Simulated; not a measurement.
# Ba on Al(100), ontop start, 2x2 cell: photoemission fingerprints

Aim: how the adsorbate changes the work function, the valence spectrum and the core levels in Ba on Al(100), ontop start, 2x2 cell. Spin–orbit coupling is left out of the bands throughout.

Main program and level: unnamed code; DFT, PBE, plane-wave PAW, default files, scalar-relativistic.

This is a report of a sequence of runs, with most program output left out.

**1. The structure**

The cell holds 5 atoms: 5 Al. Cell: a = 2.857 Å, b = 2.857 Å, c = 23.080 Å, α = 90.0°, β = 90.0°, γ = 90.0°. It derives from Al. Vacuum lies along c.

**2. The clean face**

The clean face is the reference for what the added atoms change.

Input file input.yaml:

```yaml
crystal:
  lattice:
    - [2.856711396, 0.0, 0.0]
    - [0.0, 2.856711396, 0.0]
    - [0.0, 0.0, 23.08]
  atoms:
    - { symbol: Al, position: [0.0, 0.0, 0.675043328] }
    - { symbol: Al, position: [0.5, 0.5, 0.587521664] }
    - { symbol: Al, position: [0.0, 0.0, 0.5] }
    - { symbol: Al, position: [0.5, 0.5, 0.412478336] }
    - { symbol: Al, position: [0.0, 0.0, 0.324956672] }
kpoints:
  mp_grid: { grid: [14, 14, 1] }
scf:
  occupations: { method: fermi_dirac, width: 0.05 }
  n_extra_bands: 12
hamiltonian:
  xc: pbe
  pseudopotentials: { kind: paw }
output:
  forces: true
  write_potential: true
  volumetric_format: []
  dos:
    projected: true
    de: 0.05
    e_range: [-30, 12]
    method: { smearing: { sigma: 0.1, scheme: gaussian } }
efield:
  axis: 3
  dipole_correction: true
relax:
  f_tol: 0.03
  max_steps: 50
  constraints: [{ sites: [2, 3, 4] }]
```

The run is started by

```sh
dft run input.yaml --threads 4 --pin off --max-ram 12288MiB --backend cpu --events-out ev --progress --plain --runs-dir out
```

The job ended after 5 s (4 threads of Intel Xeon 6975P-C (Granite Rapids), shared host; peak memory 0.54 GiB).

Step by step:

| step | energy less that of the first step (eV) | largest force component (eV/Å) |
| --- | --- | --- |
| 1 | 0.0000 | 0.0774 |
| 2 | -0.0022 | 0.0218 |

Forces are held to the 8 operations that the run works with; a distortion that breaks them can't arise in this run.

The atoms that moved most (Å):

| atom | dx | dy | dz | length |
| --- | --- | --- | --- | --- |
| Al1 | 0.000 | 0.000 | 0.063 | 0.063 |
| Al2 | 0.000 | 0.000 | 0.029 | 0.029 |

Final coordinates:

```xyz
5
Lattice="2.8567 0.0000 0.0000 0.0000 2.8567 0.0000 0.0000 0.0000 23.0800" Properties=species:S:1:pos:R:3
Al    0.0000    0.0000   15.6435
Al    1.4284    1.4284   13.5886
Al    0.0000    0.0000   11.5400
Al    1.4284    1.4284    9.5200
Al    0.0000    0.0000    7.5000
```

This step gave:

```yaml
free_energy: -2686.5655 eV
energy_at_zero_smearing: -2686.5530 eV
smearing_term_ts: 0.02504 eV
fermi_energy: 1.122 eV
symmetry_operations: 8
zero_of_energy: Fermi level
share_of_occupied_states_in_no_projected_shell: 0.015 of the occupied states in the window
dos_at_the_fermi_level: 3.269 states/eV/cell
work_function_upper_face: 4.274 eV
work_function_lower_face: 4.288 eV
```

Maxima picked by a test of local sharpness, so broad peaks and shoulders can be missing; peaks within 0.45 eV of a curve's cut are left out. Valence peaks, by row, the first 40 of 59 rows:

| photon energy (eV) | binding energy (eV) | height (% of the maximum within 13 eV) | main shell | its share (%) |
| --- | --- | --- | --- | --- |
| 21.2 | 9.05 | 34.69 | Al 3s | 86.26 |
| 21.2 | 8.15 | 44.63 | Al 3s | 84.53 |
| 21.2 | 7.45 | 50.61 | Al 3s | 83.41 |
| 21.2 | 6.1 | 68.5 | Al 3s | 83.03 |
| 21.2 | 4.95 | 70.27 | Al 3s | 82.98 |
| 21.2 | 3.9 | 83.82 | Al 3s | 84.34 |
| 21.2 | 3.2 | 85.45 | Al 3s | 81.8 |
| 21.2 | 2.5 | 88.47 | Al 3s | 81.81 |
| 21.2 | 1.8 | 100 | Al 3s | 77.68 |
| 21.2 | 1 | 91.65 | Al 3s | 77 |
| 21.2 | 0.7 | 91.77 | Al 3s | 78.89 |
| 21.2 | 0.1 | 56.53 | Al 3s | 74.5 |
| 60 | 9 | 25.76 | Al 3s | 54.21 |
| 60 | 8.15 | 35.48 | Al 3s | 51.95 |
| 60 | 7.45 | 41.62 | Al 3p | 50.43 |
| 60 | 6.1 | 57.52 | Al 3p | 50.4 |
| 60 | 5 | 59.45 | Al 3p | 50.83 |
| 60 | 3.9 | 70.98 | Al 3s | 50.62 |
| 60 | 3.2 | 75.79 | Al 3p | 53.76 |
| 60 | 2.5 | 80.32 | Al 3p | 53.81 |
| 60 | 1.8 | 100 | Al 3p | 60.4 |
| 60 | 1 | 92.43 | Al 3p | 62.51 |
| 60 | 0.65 | 91.45 | Al 3p | 61.47 |
| 1254 | 9.1 | 36.02 | Al 3s | 88.88 |
| 1254 | 8.2 | 45.77 | Al 3s | 87.24 |
| 1254 | 7.45 | 51.76 | Al 3s | 86.28 |
| 1254 | 6.1 | 69.66 | Al 3s | 85.87 |
| 1254 | 4.95 | 71.46 | Al 3s | 85.86 |
| 1254 | 3.9 | 85 | Al 3s | 87.12 |
| 1254 | 3.2 | 86.53 | Al 3s | 84.93 |
| 1254 | 2.5 | 89.09 | Al 3s | 84.95 |
| 1254 | 1.8 | 100 | Al 3s | 81.43 |
| 1254 | 1 | 92.12 | Al 3s | 81.02 |
| 1254 | 0.7 | 92.21 | Al 3s | 82.7 |
| 1254 | 0.1 | 56.76 | Al 3s | 78.88 |
| 1487 | 9.1 | 36.55 | Al 3s | 90.67 |
| 1487 | 8.2 | 46.29 | Al 3s | 89.27 |
| 1487 | 7.45 | 52.26 | Al 3s | 88.44 |
| 1487 | 6.1 | 70.26 | Al 3s | 88.08 |
| 1487 | 4.95 | 72.07 | Al 3s | 88.08 |

The planar mean, electrostatic potential oscillates, so the rows of the table below give means over windows of 2.02 Å about each position, cut where the curve ends. Its maxima inside the range that stand out by 2 % of the span (Å: eV): 8.5: -2.07, 10.5: -2.07, 12.5: -1.86, 14.6: -1.86. Its minima: 7.5: -5.87, 9.5: -6.07, 11.5: -6.08, 13.6: -6.05, 15.6: -5.87.

From the Fermi level. The planar mean, electrostatic potential by z; means over each step:

z (Å), planar mean, electrostatic potential (eV) and a bar from the least value:
```
     1.01       4.29 ##############################
     3.03       4.29 ##############################
     5.05       4.03 #############################
     7.07      -3.08 #####
     9.09      -4.63 
    11.11      -4.64 
    13.13      -4.53 
    15.15      -4.38 #
    17.17       2.00 ######################
    19.19       4.26 ##############################
    21.21       4.27 ##############################
```

Recipe: projected DOS times atomic cross section and asymmetry factor (linear light, 0° from the polarisation), occupied states only, Fermi edge at 300 K, a Lorentzian width of 0.05 eV growing by 0.05 eV per eV of binding energy, and a resolution of 0.2 eV. Each atom is damped by exp[−depth/(λ cos θ)], θ = 45° from the normal, λ from the universal curve. Curves are cut 10 eV under the photon energy, above any shell that the free atom's threshold puts out of reach, or at the lower edge of the window: 11.2 eV at 21.2 eV, 12.5 eV at 60 eV, 12.5 eV at 1253.6 eV, 12.5 eV at 1486.7 eV and 12.5 eV at 9251.7 eV. Matrix elements of the solid and inelastic losses aren't modelled, nor non-dipole terms, which matter above 3 keV.

How the area divides among the shells (%):

| shell | 21.2 eV | 60 eV | 1253.6 eV | 1486.7 eV | 9251.7 eV |
| --- | --- | --- | --- | --- | --- |
| Al 3s | 81.8 | 45.8 | 84.9 | 87.3 | 98.3 |
| Al 3p | 18.2 | 54.2 | 15.1 | 12.7 | 1.7 |

Cross sections used, in Mb an electron:

| shell | 21.2 eV | 60 eV | 1253.6 eV | 1486.7 eV | 9251.7 eV |
| --- | --- | --- | --- | --- | --- |
| Al 3s | 0.15 | 0.11 | 5.1e-4 | 3.5e-4 | 2.9e-6 |
| Al 3p | 0.070 | 0.084 | 6.9e-5 | 4.0e-5 | 5.9e-8 |

At the Fermi level the DOS is 3.27 states/eV a cell, and on the broadened curves Al 3p holds 72 % of the total there.

**3. Relaxing the atoms**

System of this step: BaAl20. The cell holds 21 atoms: 1 Ba and 20 Al. Cell: a = 5.713 Å, b = 5.713 Å, c = 26.130 Å, α = 90.0°, β = 90.0°, γ = 90.0°. It derives from Al. How the cell was made: adsorbate; added: Ba; site: ontop; coverage 0.25 monolayer; cell: 2x2; on one face. Regions: ad, 1 atom (1 Ba); L1, 4 atoms (4 Al); L2, 4 atoms (4 Al); L3, 4 atoms (4 Al); rest, 8 atoms (8 Al). Vacuum lies along c.

The cut or typed positions aren't at rest, and spectra shift with geometry, so the relaxation comes first. 12 atoms are held to stand for the bulk. A dipole correction cancels the field between unlike faces.

Input file input.yaml:

```yaml
crystal:
  lattice:
    - [5.713422792, 0.0, 0.0]
    - [0.0, 5.713422792, 0.0]
    - [0.0, 0.0, 26.13]
  atoms:
    - { symbol: Ba, position: [0.003033305, 0.0, 0.712973594] }
    - { symbol: Al, position: [0.0, 0.0, 0.596249522] }
    - { symbol: Al, position: [0.5, 0.0, 0.596249522] }
    - { symbol: Al, position: [0.0, 0.5, 0.596249522] }
    - { symbol: Al, position: [0.5, 0.5, 0.596249522] }
    - { symbol: Al, position: [0.25, 0.25, 0.518943743] }
    - { symbol: Al, position: [0.75, 0.25, 0.518943743] }
    - { symbol: Al, position: [0.25, 0.75, 0.518943743] }
    - { symbol: Al, position: [0.75, 0.75, 0.518943743] }
    - { symbol: Al, position: [0.0, 0.0, 0.441637964] }
    - { symbol: Al, position: [0.5, 0.0, 0.441637964] }
    - { symbol: Al, position: [0.0, 0.5, 0.441637964] }
    - { symbol: Al, position: [0.5, 0.5, 0.441637964] }
    - { symbol: Al, position: [0.25, 0.25, 0.364332185] }
    - { symbol: Al, position: [0.75, 0.25, 0.364332185] }
    - { symbol: Al, position: [0.25, 0.75, 0.364332185] }
    - { symbol: Al, position: [0.75, 0.75, 0.364332185] }
    - { symbol: Al, position: [0.0, 0.0, 0.287026406] }
    - { symbol: Al, position: [0.5, 0.0, 0.287026406] }
    - { symbol: Al, position: [0.0, 0.5, 0.287026406] }
    - { symbol: Al, position: [0.5, 0.5, 0.287026406] }
kpoints:
  mp_grid: { grid: [6, 6, 1] }
scf:
  occupations: { method: fermi_dirac, width: 0.05 }
  n_extra_bands: 16
hamiltonian:
  xc: pbe
  pseudopotentials: { kind: paw }
output:
  forces: true
  write_potential: true
  volumetric_format: []
efield:
  axis: 3
  dipole_correction: true
relax:
  f_tol: 0.03
  max_steps: 45
  constraints: [{ sites: [9, 10, 11, 12, 13, 14, 15, 16, 17, 18, 19, 20] }]
```

It took 3.5 min on 4 threads; peak memory 1.6 GiB.

The steps of the relaxation:

| step | energy less that of the first step (eV) | largest force component (eV/Å) |
| --- | --- | --- |
| 1 | 0.0000 | 0.7397 |
| 2 | -0.2237 | 0.1623 |
| 3 | -0.2510 | 0.0560 |
| 4 | -0.2531 | 0.0061 |
| 5 | -0.2532 | 0.0052 |
| 6 | -0.2533 | 0.0083 |
| 7 | -0.2535 | 0.0122 |
| 8 | -0.2548 | 0.0245 |
| 9 | -0.2599 | 0.0436 |
| 10 | -0.2711 | 0.0688 |
| 11 | -0.2815 | 0.0931 |
| 12 | -0.2925 | 0.0910 |
| 13 | -0.3082 | 0.0444 |
| 14 | -0.3184 | 0.0542 |
| 15 | -0.3233 | 0.0336 |
| 16 | -0.3235 | 0.0493 |
| 17 | -0.3241 | 0.0181 |
| 18 | -0.3241 | 0.0181 |

Forces are held to the 2 operations that the run works with; a distortion that breaks them can't arise in this run.

The atoms that moved most (Å):

| atom | dx | dy | dz | length |
| --- | --- | --- | --- | --- |
| Ba1 | 1.416 | 0.000 | -0.276 | 1.443 |
| Al4 | 0.007 | 0.000 | 0.255 | 0.255 |
| Al5 | -0.011 | 0.000 | 0.248 | 0.249 |
| Al3 | 0.034 | 0.000 | -0.083 | 0.090 |
| Al2 | -0.036 | 0.000 | -0.077 | 0.085 |
| Al6 | -0.001 | 0.035 | 0.022 | 0.041 |
| Al8 | -0.001 | -0.035 | 0.022 | 0.041 |
| Al7 | -0.002 | 0.032 | 0.011 | 0.033 |

The relaxed structure:

```cif
data_structure
_symmetry_space_group_name_H-M 'P 1'
_symmetry_Int_Tables_number 1
_cell_length_a 5.7134
_cell_length_b 5.7134
_cell_length_c 26.1300
_cell_angle_alpha 90.000
_cell_angle_beta 90.000
_cell_angle_gamma 90.000
_cell_volume 852.97
loop_
_atom_site_label
_atom_site_type_symbol
_atom_site_fract_x
_atom_site_fract_y
_atom_site_fract_z
_atom_site_occupancy
Ba1 Ba 0.25090 0.00000 0.70242 1
Al2 Al 0.99376 0.00000 0.59330 1
Al3 Al 0.50592 0.00000 0.59306 1
Al4 Al 0.00115 0.50000 0.60601 1
Al5 Al 0.49810 0.50000 0.60575 1
Al6 Al 0.24988 0.25610 0.51977 1
Al7 Al 0.74965 0.25552 0.51935 1
Al8 Al 0.24988 0.74390 0.51977 1
Al9 Al 0.74965 0.74448 0.51935 1
Al10 Al 0.00000 0.00000 0.44164 1
Al11 Al 0.50000 0.00000 0.44164 1
Al12 Al 0.00000 0.50000 0.44164 1
Al13 Al 0.50000 0.50000 0.44164 1
Al14 Al 0.25000 0.25000 0.36433 1
Al15 Al 0.75000 0.25000 0.36433 1
Al16 Al 0.25000 0.75000 0.36433 1
Al17 Al 0.75000 0.75000 0.36433 1
Al18 Al 0.00000 0.00000 0.28703 1
Al19 Al 0.50000 0.00000 0.28703 1
Al20 Al 0.00000 0.50000 0.28703 1
Al21 Al 0.50000 0.50000 0.28703 1
```

This step gave:

```yaml
free_energy: -16696.3876 eV
energy_at_zero_smearing: -16696.3433 eV
smearing_term_ts: 0.08867 eV
fermi_energy: 1.736 eV
symmetry_operations: 2
work_function_upper_face: 2.316 eV
work_function_lower_face: 4.383 eV
```

The relaxation ends 15 meV an atom lower, with a largest force component of 0.018 eV/Å on the free atoms. Between step 2 and this run (21 atoms) the value for the work function, upper face moves from 4.27 eV to 2.32 eV (-46 %).

**4. Layer-resolved bands, DOS and potential**

The main run: bands along the zone's path, each state's share in the top and middle regions, the DOS and the planar potential. The cell holds 4 small cells, so the bands are unfolded.

Input file input.yaml:

```yaml
crystal:
  lattice:
    - [5.713422792, 0.0, 0.0]
    - [0.0, 5.713422792, 0.0]
    - [0.0, 0.0, 26.13]
  atoms:
    - { symbol: Ba, position: [0.2509037271, 0.0, 0.7024188304] }
    - { symbol: Al, position: [-0.0062394312, 0.0, 0.593299824] }
    - { symbol: Al, position: [0.5059151254, 0.0, 0.5930594956] }
    - { symbol: Al, position: [0.0011466008, 0.5, 0.6060081484] }
    - { symbol: Al, position: [0.4980986433, 0.5, 0.6057541745] }
    - { symbol: Al, position: [0.2498796211, 0.2561010627, 0.5197706599] }
    - { symbol: Al, position: [0.7496520445, 0.2555232697, 0.5193481226] }
    - { symbol: Al, position: [0.2498796211, 0.7438989373, 0.5197706599] }
    - { symbol: Al, position: [0.7496520445, 0.7444767303, 0.5193481226] }
    - { symbol: Al, position: [0.0, 0.0, 0.441637964] }
    - { symbol: Al, position: [0.5, 0.0, 0.441637964] }
    - { symbol: Al, position: [0.0, 0.5, 0.441637964] }
    - { symbol: Al, position: [0.5, 0.5, 0.441637964] }
    - { symbol: Al, position: [0.25, 0.25, 0.364332185] }
    - { symbol: Al, position: [0.75, 0.25, 0.364332185] }
    - { symbol: Al, position: [0.25, 0.75, 0.364332185] }
    - { symbol: Al, position: [0.75, 0.75, 0.364332185] }
    - { symbol: Al, position: [0.0, 0.0, 0.287026406] }
    - { symbol: Al, position: [0.5, 0.0, 0.287026406] }
    - { symbol: Al, position: [0.0, 0.5, 0.287026406] }
    - { symbol: Al, position: [0.5, 0.5, 0.287026406] }
kpoints:
  mp_grid: { grid: [8, 8, 1] }
scf:
  occupations: { method: fermi_dirac, width: 0.05 }
  n_extra_bands: 24
hamiltonian:
  xc: pbe
  pseudopotentials: { kind: paw }
output:
  forces: true
  write_potential: true
  volumetric_format: []
  efg: { contact_densities: true }
  dos:
    projected:
      site_lists:
        adsorbate: [0]
        layer_1: [1, 2, 3, 4]
        layer_2: [5, 6, 7, 8]
        layer_3: [9, 10, 11, 12]
        other_layers: [13, 14, 15, 16, 17, 18, 19, 20]
    de: 0.05
    e_range: [-30, 12]
    method: { smearing: { sigma: 0.15, scheme: gaussian } }
  eigenstates:
    kpoints:
      - [0.0, 0.0, 0.0]
      - [-0.07142857, -0.07142857, 0.0]
      - [-0.14285714, -0.14285714, 0.0]
      - [-0.21428571, -0.21428571, 0.0]
      - [-0.28571429, -0.28571429, 0.0]
      - [-0.35714286, -0.35714286, 0.0]
      # [... 24 more points ...]
      - [0.0, -0.2, 0.0]
      - [0.0, -0.1, 0.0]
    e_range: [-8.0, 4.0]
    unfold:
      supercell_matrix: [[2, 0, 0], [0, 2, 0], [0, 0, 1]]
      layers:
        axis: 3
        edges: [0.133946, 0.345388, 0.446516, 0.542929, 0.654212, 0.855498]
efield:
  axis: 3
  dipole_correction: true
```

The job ended after 88 s (4 threads; peak memory 2.6 GiB; 5.7 min of CPU time).

This step gave:

```
free energy                                    : -16696.4009 eV
energy at zero smearing                        : -16696.3567 eV
smearing term TS                               : 0.08848 eV
Fermi energy                                   : 1.766 eV
share of occupied states in no projected shell : 0.018 of the occupied states in the window
DOS at the Fermi level                         : 10.52 states/eV/cell
work function, upper face                      : 2.342 eV
work function, lower face                      : 4.327 eV
```

A(k,E), total over k along the path and E. Zero: Fermi level.

Values in eV⁻¹, 12 rows by 16 columns, each cell a mean:
```
1.97 2.23 2.00 2.02 2.20 1.60 0.99 1.34 1.90 1.40 1.12 1.25 1.20 1.77 3.02 1.97
2.54 2.97 1.78 2.42 2.24 1.07 0.97 1.18 1.63 1.36 1.02 1.47 1.54 1.45 2.34 2.46
2.74 1.67 2.43 2.04 1.45 0.78 1.01 0.89 1.48 1.05 1.42 1.07 1.11 1.30 2.29 2.61
3.35 2.54 1.97 1.82 0.50 0.93 0.88 0.98 1.12 1.16 0.90 1.40 1.10 0.59 2.23 3.01
2.63 2.18 1.86 0.92 0.62 0.17 0.29 0.17 0.74 1.63 1.35 0.22 0.41 1.55 1.05 3.14
2.09 1.78 1.08 0.61 0.52 0.94 0.71 0.89 0.74 1.17 0.83 1.68 1.75 0.59 1.25 2.11
1.93 0.91 0.56 0.38 0.62 0.17 0.39 0.22 0.46 1.06 1.11 0.51 0.39 1.64 1.53 2.06
0.42 0.70 0.61 0.34 0.46 0.92 0.68 0.87 0.64 0.45 1.20 1.91 1.89 1.19 2.02 0.31
0.12 0.86 0.54 0.74 0.18 0.12 0.39 0.21 0.09 0.83 1.48 0.42 1.22 2.05 1.02 0.05
0.03 0.66 0.67 0.32 0.86 0.18 0.07 0.13 0.79 0.27 1.09 2.08 2.14 1.45 0.08 0.03
0.02 0.20 0.86 0.82 0.20 0.89 0.99 0.94 0.28 0.78 0.74 2.01 1.03 0.08 0.03 0.02
0.01 0.02 0.71 0.68 0.85 0.12 0.05 0.06 0.73 0.61 0.98 0.08 0.05 0.03 0.01 0.01
```
Columns: k along the path (Å⁻¹) from 0 to 3.75; rows upwards: E (eV) from -7.7 to 2.97.

A(k,E), top over k along the path and E. Zero: Fermi level.

Values in eV⁻¹, 12 rows by 16 columns, each cell a mean:
```
0.66 0.48 0.46 0.49 0.42 0.37 0.32 0.35 0.49 0.54 0.49 0.41 0.43 0.36 0.49 0.66
0.33 0.38 0.46 0.62 0.52 0.39 0.36 0.36 0.40 0.55 0.37 0.36 0.38 0.30 0.40 0.31
0.21 0.20 0.21 0.36 0.60 0.42 0.48 0.43 0.57 0.48 0.36 0.26 0.25 0.34 0.17 0.20
0.10 0.12 0.12 0.12 0.24 0.67 0.63 0.70 0.39 0.14 0.13 0.21 0.18 0.08 0.15 0.10
0.04 0.04 0.06 0.06 0.08 0.08 0.17 0.10 0.08 0.08 0.09 0.04 0.03 0.07 0.03 0.04
0.02 0.03 0.04 0.06 0.07 0.11 0.10 0.11 0.09 0.05 0.04 0.05 0.06 0.03 0.04 0.02
0.01 0.01 0.02 0.03 0.04 0.02 0.05 0.03 0.03 0.04 0.02 0.02 0.01 0.03 0.01 0.01
0.01 0.01 0.01 0.01 0.03 0.06 0.04 0.05 0.04 0.01 0.02 0.02 0.02 0.01 0.01 0.01
0.00 0.00 0.01 0.02 0.01 0.01 0.03 0.02 0.01 0.02 0.01 0.00 0.01 0.01 0.00 0.00
0.00 0.00 0.01 0.00 0.02 0.01 0.01 0.01 0.02 0.01 0.01 0.01 0.00 0.00 0.00 0.00
0.00 0.00 0.00 0.01 0.00 0.02 0.02 0.02 0.01 0.01 0.00 0.00 0.00 0.00 0.00 0.00
0.00 0.00 0.00 0.00 0.01 0.00 0.00 0.00 0.01 0.00 0.00 0.00 0.00 0.00 0.00 0.00
```
Columns: k along the path (Å⁻¹) from 0 to 3.75; rows upwards: E (eV) from -7.7 to 2.97.

A(k,E), middle over k along the path and E. Zero: Fermi level.

Values in eV⁻¹, 12 rows by 16 columns, each cell a mean:
```
0.26 0.41 0.32 0.35 0.42 0.20 0.01 0.12 0.22 0.19 0.12 0.15 0.14 0.32 0.52 0.25
0.46 0.55 0.28 0.42 0.46 0.11 0.07 0.16 0.29 0.19 0.12 0.16 0.17 0.23 0.48 0.42
0.53 0.35 0.43 0.45 0.26 0.07 0.09 0.08 0.23 0.13 0.19 0.15 0.17 0.20 0.59 0.51
0.70 0.51 0.49 0.45 0.07 0.07 0.06 0.07 0.20 0.19 0.15 0.24 0.18 0.12 0.57 0.63
0.75 0.62 0.48 0.21 0.08 0.02 0.03 0.01 0.16 0.31 0.27 0.04 0.09 0.35 0.19 0.86
0.55 0.48 0.31 0.11 0.07 0.13 0.09 0.12 0.10 0.29 0.14 0.40 0.40 0.12 0.20 0.55
0.64 0.21 0.13 0.07 0.11 0.02 0.05 0.03 0.08 0.24 0.22 0.11 0.07 0.26 0.36 0.69
0.13 0.16 0.12 0.08 0.08 0.17 0.12 0.16 0.11 0.13 0.29 0.31 0.30 0.27 0.61 0.10
0.04 0.25 0.09 0.17 0.04 0.02 0.07 0.04 0.02 0.20 0.37 0.09 0.30 0.58 0.35 0.01
0.01 0.21 0.14 0.06 0.20 0.04 0.01 0.03 0.19 0.06 0.27 0.54 0.65 0.50 0.02 0.01
0.00 0.07 0.25 0.14 0.04 0.21 0.24 0.22 0.07 0.12 0.19 0.70 0.36 0.02 0.01 0.00
0.00 0.01 0.23 0.17 0.13 0.02 0.01 0.01 0.12 0.13 0.30 0.03 0.02 0.01 0.00 0.00
```
Columns: k along the path (Å⁻¹) from 0 to 3.75; rows upwards: E (eV) from -7.7 to 2.97.

(Part 1 of 3 ends here.)

[Logs are printed without paths, hosts, clocks, repeated set-up lines and the standing remarks that a program may print on its own settings, such as how far it seeks lower states.]

[Hosts, paths, dates, database ids (printed as entryN), source tags and the programs' standing remarks are cut or masked in the printed files.]

[Maps of the electrostatic potential energy from the program leave out the sawtooth potential of an applied field or a dipole correction, so their vacuum need not be flat; work functions include it.]
